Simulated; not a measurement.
# From response functions to U, by hand: FeI2 in a distorted CdI2 structure

What arithmetic lies between the response of the shell of FeI2 in a distorted CdI2 structure and its U?

Calculated with an electronic-structure code; PBE, U by linear response; plane waves, U on orthogonalised atomic orbitals unless named otherwise, collinear spin, no spin–orbit coupling.

## (1) The starting structure

The structure is monoclinic, space group C2/m (No. 12). The conventional cell has a = 6.965 Å, b = 3.966 Å, c = 6.462 Å, α = 90.00°, β = 90.11°, γ = 90.00°. Fe has 6 I at 2.81 to 2.83 Å nearest. Nearest to I lie 3 Fe at 2.81 to 2.83 Å. CdI2 prototype, lattice guessed from radii. Farther neighbours and most contacts between anions are not listed.

Coordinates:

```cif
data_structure
_symmetry_space_group_name_H-M 'P 1'
_symmetry_Int_Tables_number 1
_cell_length_a 4.0075
_cell_length_b 4.0075
_cell_length_c 6.4621
_cell_angle_alpha 90.092
_cell_angle_beta 89.908
_cell_angle_gamma 120.681
_cell_volume 89.26
loop_
_atom_site_label
_atom_site_type_symbol
_atom_site_fract_x
_atom_site_fract_y
_atom_site_fract_z
_atom_site_occupancy
Fe1 Fe 0.00000 0.00000 0.00000 1
I2 I 0.33290 0.66710 0.25157 1
I3 I 0.66710 0.33290 0.74843 1
```

This cell was built for the study (CdI2 prototype, lattice guessed from radii), not taken from an experiment; the compound need not form in this structure.

The cell was relaxed beforehand under PBEsol with U = 5.4 eV on Fe d, ortho-atomic projectors, D3(BJ) dispersion, from parallel moments.

## (2) The response run

The input, input.yaml:

```yaml
crystal:
  lattice:
    - [4.007476139, -0.023827218, 0.003162712]
    - [-2.024373046, 3.458662532, -0.003162712]
    - [0.005218493, -0.003012898, 6.462108693]
  atoms:
    - { symbol: Fe, position: [0.0, 0.0, 0.0], spin: 4.0 }
    - { symbol: I, position: [0.332899846, 0.667100154, 0.251572995] }
    - { symbol: I, position: [0.667100154, 0.332899846, 0.748427005] }
magnetization:
  spin_polarized: true
kpoints:
  mp_grid: { grid: [6, 6, 3] }
hamiltonian:
  xc: pbe
  hubbard:
    sites: [{ species: Fe, l: d, u_eff: linear-response }]
    projectors: ortho-atomic
    lr: { qmesh: [2, 2, 1] }
scf:
  occupations: { method: fermi_dirac, width: 0.05 }
output:
  eigenvalues: true
```

Command:

```console
dft run input.yaml --threads 4 --pin off --max-ram 8192MiB --backend cpu --events-out ev --progress --plain --runs-dir out
```

Numbers of over 12 decimals in the logs are rounded to 6 here.

Log:

```text
Engine: dft, aarch64-unknown-linux-gnu
Pseudopotentials: kind: paw
Pseudopotential: Fe, paw, valence charge 16, recommended cutoff 420 eV (normal), Fe.paw
Pseudopotential: I, paw, valence charge 17, recommended cutoff 420 eV (normal), I.paw
Functional definition: PBE
  parameter kappa = 0.804
  parameter beta = 0.066725
  exchange = pbe_x(kappa = kappa, mu = beta*pi^2/3)
[...]
k-point 0 ↑: bands = [... 21 lower, 3.5623, 7.4632, 7.4992, 7.6792, 7.7484, 7.7564, 11.4217, 12.2932, ... 4 higher]
  k-point 1 ↑: bands = [... 21 lower, 4.2553, 6.2667, 7.3210, 7.3401, 7.9298, 7.9426, 12.3564, 12.5155, ... 4 higher]
  k-point 2 ↑: bands = [... 21 lower, 3.7020, 6.0710, 6.7795, 6.8993, 7.7526, 7.8840, 12.3637, 13.1306, ... 4 higher]
  k-point 55 ↓: bands = [... 21 lower, 6.5538, 6.6054, 9.8017, 10.3797, 10.6452, 11.4362, 11.8379, 13.1227, ... 4 higher]
Occupation matrices written to <dir>
[key lines of the parts left out:]
SCF converged after 2 iterations
Magnetization: 4.0000 μB (27.0000 up, 23.0000 down)
Free energy (F): -19505.335768 eV
Fermi energy:    8.875591 eV
```

Elapsed: 3.9 min, on 4 threads of Arm Neoverse V1, shared host; peak memory 1.1 GiB.

The cell holds one Fe shell, so at each wavevector the bare response χ₀ and the screened one χ are single numbers (electrons per eV of shift):

| q (fractions) | weight | χ₀ | χ |
| --- | --- | --- | --- |
| 0 0 0 | 0.25 | -0.2814 | -0.1305 |
| 0 -0.5 0 | 0.5 | -3.552 | -0.2058 |
| -0.5 -0.5 0 | 0.25 | -3.509 | -0.2052 |

## (3) U from the wavevectors

In the supercell that the mesh stands for, the matrices χ₀ and χ are diagonal in q. The on-site element of χ₀⁻¹ − χ⁻¹ is then the weighted mean of 1/χ₀(q) − 1/χ(q):

| q | 1/χ₀ | 1/χ | difference (eV) | × weight |
| --- | --- | --- | --- | --- |
| 0 0 0 | -3.554 | -7.663 | 4.109 | 1.027 |
| 0 -0.5 0 | -0.282 | -4.859 | 4.578 | 2.289 |
| -0.5 -0.5 0 | -0.285 | -4.873 | 4.588 | 1.147 |

The sum is U = 4.46 eV.

## (4) Outcome

```yaml
u_by_hand: 4.46 eV
the_program_s_plain_matrix_element: 4.46 eV
the_u_that_it_reports: 4.94 eV
```

In words: The hand sum gives 4.46 eV against the program's plain element of 4.46 eV; it reports 4.94 eV, after a correction for the finite mesh. The point q = 0 alone, where all images are shifted together, would give 4.11 eV. Inverting the averaged responses instead, 1/⟨χ₀⟩ − 1/⟨χ⟩ = 4.99 eV, leaves out how a shift on one site moves its neighbours. U belongs to the state on which the response was measured and to the projectors (ortho-atomic); the state printed in the log is the closing SCF at the computed U. The cell was built from a prototype and relaxed; a distortion that needs a larger cell, or another structure that the compound may prefer, is not captured.

[Logs and program files are shortened in this print: banners, set-up blocks, solver, clock and traceback lines can be left out without a mark of their own.]

[Logs are printed without paths, hosts, clocks, repeated set-up lines and the standing remarks that a program may print on its own settings, such as how far it seeks lower states.]

[Hosts, paths, dates, database ids (printed as entryN), source tags and the programs' standing remarks are cut or masked in the printed files.]

[Where a cell is said to come from a database of computed structures, the database is the Materials Project.]
